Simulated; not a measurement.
# Si/Ge superlattices of n and n atomic layers along [001]: modes against thickness

Aim: how do the zone-centre modes of Si/Ge superlattices of n and n atomic layers along [001] change with n?

Main program and level: unnamed code; DFT LDA, scalar-relativistic, plane waves, PAW; PAW set soft_1.

The structure was built from a prototype and need not be the compound's stable phase.

### Step 1. The structure

The structure is orthorhombic, space group Pmma (No. 51). The conventional cell has a = 3.921 Å, b = 3.921 Å, c = 5.545 Å, α = 90.00°, β = 90.00°, γ = 90.00°. Nearest to Si lie 2 Ge at 2.40 Å and 2 Si at 2.40 Å. Nearest to Ge lie 2 Ge at 2.40 Å and 2 Si at 2.40 Å. Farther neighbours are not listed.

### Step 2. First relaxation: n = 2

Lattice and positions are set free, within the symmetry that the program keeps.

The cell for n = 2 and its atoms are relaxed.

input.yaml

```yaml
crystal:
  lattice:
    - [3.92091, 0.0, 0.0]
    - [0.0, 3.92091, 0.0]
    - [0.0, 0.0, 5.545]
  atoms:
    - { symbol: Si, position: [0.0, 0.0, 0.0] }
    - { symbol: Si, position: [0.5, 0.0, 0.25] }
    - { symbol: Ge, position: [0.5, 0.5, 0.5] }
    - { symbol: Ge, position: [0.0, 0.5, 0.75] }
kpoints:
  mp_grid: { grid: [8, 8, 6], shift: [0.5, 0.5, 0.5] }
hamiltonian:
  xc: lda
  pseudopotentials: { kind: paw, paw: { folder: soft_1 }, xc_functional: pbe }
scf:
  occupations: { method: gaussian, width: 0.02 }
output:
  forces: true
  stress: true
  eigenvalues: true
relax:
  adjacent_minimum: "off"
  f_tol: 0.004
  max_steps: 80
  cell: { stress_tol: 0.04 }
```

Command:

```sh
$ dft run input.yaml --threads 4 --pin off --max-ram 16384MiB --backend cpu --events-out ev --progress --plain --runs-dir out
```

Numbers of over 12 decimals in the logs are rounded to 6 here.

What it wrote:

```text
Engine: dft, aarch64-unknown-linux-gnu
Pseudopotentials: kind: paw
Pseudopotential: Si, paw, valence charge 4, recommended cutoff 420 eV (normal), soft_1/Si.paw
Pseudopotential: Ge, paw, valence charge 14, recommended cutoff 420 eV (normal), soft_1/Ge.paw
Functional definition: SPW92
  exchange = slater_x
  correlation = pw_c
Crystal: 4 atoms, lattice volume = 85.246 Å³
[...]
F+E_penalty+E_count = -9648.72503601 eV   max|allowed force component| = 8.710e-4 eV/Å   (the final SCF, on the basis selected at the relaxed cell)
  cell:  # Å, volume = 83.2442 Å³
    - [3.887337, 0, 0]
    - [0, 3.891757, 0]
    - [0, 0, 5.502447]
  atoms:
    - { symbol: Si, position: [0, 0, 0.00490334] }
    - { symbol: Si, position: [0.500000, 0, 0.245097] }
    - { symbol: Ge, position: [0.500000, 0.500000, 0.494495] }
    - { symbol: Ge, position: [0, 0.500000, 0.755505] }
[key lines of the parts left out:]
SCF converged after 5 iterations
Free energy (F): -9648.725036 eV
Fermi energy:    7.640033 eV
P = ⅓ Tr σ = 0.0056 GPa (0.056 kbar)
```

It took 10 s on 4 threads of Arm Neoverse V1, shared host; peak memory 0.41 GiB; 33 s of CPU time.

Step by step:

| step | energy less that of the first step (eV) | largest force component (eV/Å) | pressure (GPa) | volume (Å³) |
| --- | --- | --- | --- | --- |
| 1 | 0.0000 | 0.4725 | -1.84 | 85.25 |
| 2 | -0.0373 | 0.0349 | -0.43 | 83.68 |
| 3 | -0.0381 | 0.0193 | -0.06 | 83.31 |
| 4 | -0.0381 | 0.0008 | 0.01 | 83.24 |
| 5* | -0.0378 | 0.0009 | 0.01 | 83.24 |

Relaxation steps marked * repeat the geometry before them on a plane-wave basis chosen anew for their cell, so energy and pressure can jump there.

Forces are held to the 8 operations that the run works with; a distortion that breaks them can't arise in this run.

| conventional cell, symmetrised | before | after | change |
| --- | --- | --- | --- |
| a (Å) | 3.921 | 3.887 | -0.9 % |
| b (Å) | 3.921 | 3.892 | -0.7 % |
| c (Å) | 5.545 | 5.502 | -0.8 % |
| volume (Å³/atom) | 21.31 | 20.81 | -2.3 % |

The atoms that moved most (Å, as changes of fractional coordinates times the final cell):

| atom | dx | dy | dz | length |
| --- | --- | --- | --- | --- |
| Ge4 | 0.000 | 0.000 | 0.030 | 0.030 |
| Ge3 | 0.000 | 0.000 | -0.030 | 0.030 |
| Si2 | 0.000 | 0.000 | -0.027 | 0.027 |
| Si1 | 0.000 | 0.000 | 0.027 | 0.027 |

Numbers from this step:

| Quantity | Value |
| --- | --- |
| pressure | 0.005565 GPa |
| gap on the k-mesh | 0.5625 eV |
| volume per atom | 20.81 Å³ |

The relaxation ends at 20.81 Å³/atom.

### Step 3. Relaxation of a member: n = 2

The relaxation for n = 2 is finished with tight tolerances.

input.yaml, the sections that differ from step 2:

```yaml
crystal:
  lattice:
    - [3.8873371006, 0.0, 0.0]
    - [0.0, 3.8917565624, 0.0]
    - [0.0, 0.0, 5.5024470076]
  atoms:
    - { symbol: Si, position: [0.0, 0.0, 0.0049033429] }
    - { symbol: Si, position: [0.5, 0.0, 0.2450966571] }
    - { symbol: Ge, position: [0.5, 0.5, 0.4944946898] }
    - { symbol: Ge, position: [0.0, 0.5, 0.7555053102] }
scf:
  occupations: { method: fixed }
relax:
  adjacent_minimum: "off"
  f_tol: 0.001
  max_steps: 60
  cell: { stress_tol: 0.01 }
# kpoints, hamiltonian, output: as in step 2
```

What it wrote:

```text
[...]
Crystal: 4 atoms, lattice volume = 83.244 Å³
Basis set: ecut = 420 eV, 1659 PW (Γ)
Bands: 22, of which v1, the nominal top of the filled ones, is band 18 counted from 1 (17 counted from 0)
Symmetry: 8 space group operations
[...]
k-points: 48 of 384
[...]
--- Relaxed structure (3 steps of the walk, 3 accepted, 1 SCFs on fresh bases) ---
[...]
cell:  # Å, volume = 83.2495 Å³
    - [3.886884, 0, 0]
    - [0, 3.892284, 0]
    - [0, 0, 5.502694]
  atoms:
    - { symbol: Si, position: [0, 0, 0.00489127] }
    - { symbol: Si, position: [0.5, 0, 0.245109] }
    - { symbol: Ge, position: [0.5, 0.5, 0.494478] }
    - { symbol: Ge, position: [0, 0.5, 0.755522] }
[key lines of the parts left out:]
SCF converged after 6 iterations
Free energy (F): -9648.725038 eV
Fermi energy:    7.357962 eV
P = ⅓ Tr σ = 0.0002 GPa (0.002 kbar)
```

The job ended after 7.1 s (4 threads; peak memory 0.41 GiB).

Little changed from the start: no atom moved by 0.005 Å and no cell edge by 0.1 %.

This step gave:

| Property | Result |
| --- | --- |
| pressure | 1.50e-4 GPa |

The largest force component left is 0.38 meV/Å.

### Step 4. Zone-centre modes of the member: n = 2

Phonons follow from the second derivative of the energy, found here by linear response.

The zone-centre modes follow for n = 2.

input.yaml, the sections that differ from step 3:

```yaml
crystal:
  lattice:
    - [3.8868836403, 0.0, 0.0]
    - [0.0, 3.8922837784, 0.0]
    - [0.0, 0.0, 5.5026937164]
  atoms:
    - { symbol: Si, position: [0.0, 0.0, 0.0048912735] }
    - { symbol: Si, position: [0.5, 0.0, 0.2451087265] }
    - { symbol: Ge, position: [0.5, 0.5, 0.4944778771] }
    - { symbol: Ge, position: [0.0, 0.5, 0.7555221229] }
output:
  eigenvalues: true
phonons:
  method: dfpt
# kpoints, hamiltonian, scf: as in step 3
# relax: removed
```

What it wrote:

```text
zone centre: on kpoints.mp_grid the ground state, and the responses unless they are solved on pairs of k-points, stand on 48 of the mesh's 384 k-points, reduced under 4 symmetry operations, with k and −k counted as one. Each operation leaves every solved displacement unchanged or reverses it
[...]
Crystal: 4 atoms, lattice volume = 83.249 Å³
Basis set: ecut = 420 eV, 1659 PW (Γ), exchange–correlation on 60×54×80 points (8 copies of the dense FFT grid, shifted against one another)
Bands: 22, of which v1, the nominal top of the filled ones, is band 18 counted from 1 (17 counted from 0)
Symmetry: 8 space group operations
k-points: 48 of 384 (irreducible under 4 space group operations, time reversal used)
[...]
SCF iter   1: F=—  HF=-9649.131176 eV  |F-HF|=—  |Δ(HF+E_count)|=         —  Δρ=4.19e-2  dr2=1.38e0  ethr=3.10e-3  ⟨swp⟩=4.9  Hψ=4502  notcnv=0  defer=91
[...]
SCF iter   9: F=-9648.725039 eV  HF=-9648.725039 eV  |F-HF|=4.00e-11  |Δ(HF+E_count)|=   1.04e-9  Δρ=2.16e-7  dr2=3.52e-11  ethr=1.00e-12  ⟨swp⟩=9.7  Hψ=6817  notcnv=0
SCF 1 converged in 9 iterations: F = -9648.725039 eV  dr2 = 3.52e-11
[...]
DFPT response loops at Γ: preconditioner auto → Resta (q_TF=auto, 2.373 Å⁻¹)  ε∞=10.3 (no band partly filled); β = 1.00, the filter's whole step (`scf.mixing.beta` (0.50) is not read by the response loops at its default; to damp them type it under 1.00, their step now; it binds the ground state too); Broyden in place of MSR1
SCF converged after 9 iterations
Free energy (F): -9648.725039 eV
[...]
Internal energy: -9648.725039 eV  (E = F + TS)
E sigma→0 (E₀):  -9648.725039 eV
Fermi energy:    7.357961 eV
[...]
--- Band table (eV; the first three rows and the last of 48) ---
  k-point 0: bands = [... 14 lower, 4.3162, 6.4368, 7.0830, 7.3580, 8.3332, 8.6404, 9.7139, 9.9963]
  k-point 1: bands = [... 14 lower, 4.6318, 5.2134, 6.3491, 6.9912, 8.3097, 9.1704, 9.9571, 10.2074]
  k-point 2: bands = [... 14 lower, 4.8620, 5.1938, 5.5865, 6.0841, 8.5184, 9.2007, 10.2411, 10.9147]
  k-point 47: bands = [... 14 lower, 3.1251, 3.3163, 3.9769, 4.1647, 10.1065, 10.9950, 11.2688, 11.9530]
--- Phonons (Γ-DFPT): 6 representative perturbations + reference, on 48 of 384 k-points (Σ response iterations 19) ---
  k mesh reduced under 4 symmetry operations, with k and −k counted as one. Each operation leaves every solved displacement unchanged or reverses it
  ASR residual: 5.054e-5 → 0.000e0 eV/Å²; symmetrization residual: 4.211e-6 eV/Å²
  ASR residual per site (eV/Å²): 5.05e-5 5.05e-5 2.84e-5 2.84e-5
  Γ frequencies (cm⁻¹): 0.00 0.00 0.00 98.29 108.54 265.51 281.97 325.84 371.82 416.99 455.49 485.19
  non-analytic LO–TO correction: not included (Born effective charges unavailable; polar crystals: no LO–TO splitting at Γ)
```

It took 21 s on 4 threads; peak memory 0.59 GiB.

This step gave:

```yaml
sum_rule_residual_before_enforcement: 5.05e-5 eV/Å²
highest_mode_at_the_zone_centre_of_this_cell_no_lo_to_term: 485.2 cm⁻¹
lowest_mode_at_the_zone_centre_of_this_cell_translations_apart: 98.29 cm⁻¹
```

Without the LO-TO term. Patterns of degenerate modes are one choice out of their space. The modes at Γ (shares of kinetic energy by element, %):

| mode | frequency (cm⁻¹) | Si % | Ge % |
| --- | --- | --- | --- |
| 1 | 0.0 | 28 | 72 |
| 2 | 0.0 | 28 | 72 |
| 3 | 0.0 | 28 | 72 |
| 4 | 98.3 | 24 | 76 |
| 5 | 108.5 | 72 | 28 |
| 6 | 265.5 | 4 | 96 |
| 7 | 282.0 | 1 | 99 |
| 8 | 325.8 | 72 | 28 |
| 9 | 371.8 | 72 | 28 |
| 10 | 417.0 | 76 | 24 |
| 11 | 455.5 | 96 | 4 |
| 12 | 485.2 | 99 | 1 |

Displacements in mode 4 (98.3 cm⁻¹), the largest set to 1:
```
Si1  0.00 -0.90  0.00
Si2  0.00  0.90  0.00
Ge3  0.00  1.00  0.00
Ge4  0.00 -1.00  0.00
```

Displacements in mode 11 (455.5 cm⁻¹), the largest set to 1:
```
Si1  0.00  0.00  1.00
Si2  0.00  0.00 -1.00
Ge3  0.00  0.00  0.13
Ge4  0.00  0.00 -0.13
```

With the three translations set apart, the lowest mode of the cell is real, 98.3 cm⁻¹, and the highest lies at 485.2 cm⁻¹.

### Step 5. First relaxation: n = 6

The cell for n = 6 and its atoms are relaxed.

System of this step: SiGe. It takes space group Pmma (No. 51, orthorhombic). Conventional cell: a = 3.921 Å, b = 3.921 Å, c = 16.635 Å, α = 90.00°, β = 90.00°, γ = 90.00°. Nearest to Si lie 2 Ge at 2.40 Å and 2 Si at 2.40 Å. Nearest to Si lie 4 Si at 2.40 Å. Ge has 2 Si at 2.40 Å and 2 Ge at 2.40 Å nearest. Nearest to Ge lie 4 Ge at 2.40 Å. Nearest to Ge lie 4 Ge at 2.40 Å. Farther neighbours are not listed.

input.yaml

```yaml
crystal:
  lattice:
    - [3.92091, 0.0, 0.0]
    - [0.0, 3.92091, 0.0]
    - [0.0, 0.0, 16.635]
  atoms:
    - { symbol: Si, position: [0.0, 0.0, 0.0] }
    - { symbol: Si, position: [0.5, 0.0, 0.083333] }
    - { symbol: Si, position: [0.5, 0.5, 0.166667] }
    - { symbol: Si, position: [0.0, 0.5, 0.25] }
    - { symbol: Si, position: [0.0, 0.0, 0.333333] }
    - { symbol: Si, position: [0.5, 0.0, 0.416667] }
    - { symbol: Ge, position: [0.5, 0.5, 0.5] }
    - { symbol: Ge, position: [0.0, 0.5, 0.583333] }
    - { symbol: Ge, position: [0.0, 0.0, 0.666667] }
    - { symbol: Ge, position: [0.5, 0.0, 0.75] }
    - { symbol: Ge, position: [0.5, 0.5, 0.833333] }
    - { symbol: Ge, position: [0.0, 0.5, 0.916667] }
kpoints:
  mp_grid: { grid: [8, 8, 2], shift: [0.5, 0.5, 0.5] }
hamiltonian:
  xc: lda
  pseudopotentials: { kind: paw, paw: { folder: soft_1 }, xc_functional: pbe }
scf:
  occupations: { method: gaussian, width: 0.02 }
output:
  forces: true
  stress: true
  eigenvalues: true
relax:
  adjacent_minimum: "off"
  f_tol: 0.004
  max_steps: 80
  cell: { stress_tol: 0.04 }
```

What it wrote:

```text
[...]
- { symbol: Si, position: [0, 0.500000, 0.248580] }
    - { symbol: Si, position: [0, 0, 0.329069] }
    - { symbol: Si, position: [0.500000, 0, 0.409256] }
    - { symbol: Ge, position: [0.500000, 0.500000, 0.492308] }
    - { symbol: Ge, position: [0, 0.500000, 0.578902] }
    - { symbol: Ge, position: [0, 0, 0.665162] }
    - { symbol: Ge, position: [0.500000, 0, 0.751505] }
    - { symbol: Ge, position: [0.500000, 0.500000, 0.837765] }
    - { symbol: Ge, position: [0, 0.500000, 0.924358] }
[key lines of the parts left out:]
SCF converged after 6 iterations
Free energy (F): -28946.176958 eV
Fermi energy:    7.713743 eV
P = ⅓ Tr σ = -0.0079 GPa (-0.079 kbar)
```

The job ended after 31 s (4 threads; peak memory 0.77 GiB; 1.9 min of CPU time).

Relaxation path:

| step | energy less that of the first step (eV) | largest force component (eV/Å) | pressure (GPa) | volume (Å³) |
| --- | --- | --- | --- | --- |
| 1 | 0.0000 | 0.4822 | -1.66 | 255.74 |
| 2 | -0.1395 | 0.0765 | -0.29 | 251.33 |
| 3 | -0.1452 | 0.0145 | -0.16 | 250.85 |
| 4 | -0.1455 | 0.0021 | -0.01 | 250.41 |
| 5* | -0.1449 | 0.0021 | -0.01 | 250.41 |

Relaxation steps marked * repeat the geometry before them on a plane-wave basis chosen anew for their cell, so energy and pressure can jump there.

The run keeps the 8 symmetry operations that it works with, so distortions that break them were not tested.

| conventional cell, symmetrised | before | after | change |
| --- | --- | --- | --- |
| a (Å) | 3.921 | 3.890 | -0.8 % |
| b (Å) | 3.921 | 3.892 | -0.7 % |
| c (Å) | 16.635 | 16.540 | -0.6 % |
| volume (Å³/atom) | 21.31 | 20.87 | -2.1 % |

The atoms that moved most (Å, as changes of fractional coordinates times the final cell):

| atom | dx | dy | dz | length |
| --- | --- | --- | --- | --- |
| Ge7 | 0.000 | 0.000 | -0.127 | 0.127 |
| Ge12 | 0.000 | 0.000 | 0.127 | 0.127 |
| Si6 | 0.000 | 0.000 | -0.123 | 0.123 |
| Si1 | 0.000 | 0.000 | 0.123 | 0.123 |
| Ge11 | 0.000 | 0.000 | 0.073 | 0.073 |
| Ge8 | 0.000 | 0.000 | -0.073 | 0.073 |
| Si2 | 0.000 | 0.000 | 0.071 | 0.071 |
| Si5 | 0.000 | 0.000 | -0.071 | 0.071 |

Numbers from this step:

```yaml
pressure: -0.007946 GPa
gap_on_the_k_mesh: 0.6588 eV
volume_per_atom: 20.87 Å³
```

The relaxation ends at 20.87 Å³/atom.

The cell shrank by 2.1 % in volume. From the first step to the last the energy fell by 0.145 eV, across changes of basis, and the largest move was 0.13 Å (Ge7 and 1 other atom alike).

[end of part 1 of 2]

[Logs are printed without paths, hosts, clocks, repeated set-up lines and the standing remarks that a program may print on its own settings, such as how far it seeks lower states.]

[Hosts, paths, dates, database ids (printed as entryN), source tags and the programs' standing remarks are cut or masked in the printed files.]
